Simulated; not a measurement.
```
BaBe3C: relaxing a made-up structure
1.0
     4.04696    0.00000    0.00000
     0.00000    4.04696    0.00000
     0.00000    0.00000    4.04696
Ba C Be
1 1 3
Direct
  0.00000 0.00000 0.00000
  0.50000 0.50000 0.50000
  0.50000 0.50000 0.00000
  0.50000 0.00000 0.50000
  0.00000 0.50000 0.50000
# method: DFT, PBE, plane-wave PAW, files of the set soft_1, scalar-relativistic, no spin, cell and ions relaxed at zero pressure; PAW set soft_1 (and 1 further level or step)
# program: unnamed code
# settings of one run: cutoff 420 eV, 6×6×6 k-mesh, Fermi-Dirac occupations, smearing width 0.05 eV, PAW set soft 1
# cost: 2 runs, 7.8 s in all on 4 threads of Arm Neoverse V1, shared host (the runs of this entry)
# notes: Bands cross the Fermi level, so it is a metal or semimetal at this level. Spin-orbit coupling is left out, which can matter for elements this heavy.
# space group, relaxed: Pm-3m
# conventional cell: a = 4.047, b = 4.047, c = 4.047 Å; α = 90.0°, β = 90.0°, γ = 90.0°
# volume per atom: 13.26 Å³ (guess 16.27)
```

[Logs are printed without paths, hosts, clocks, repeated set-up lines and the standing remarks that a program may print on its own settings, such as how far it seeks lower states.]

[Hosts, paths, dates, database ids (printed as entryN), source tags and the programs' standing remarks are cut or masked in the printed files.]
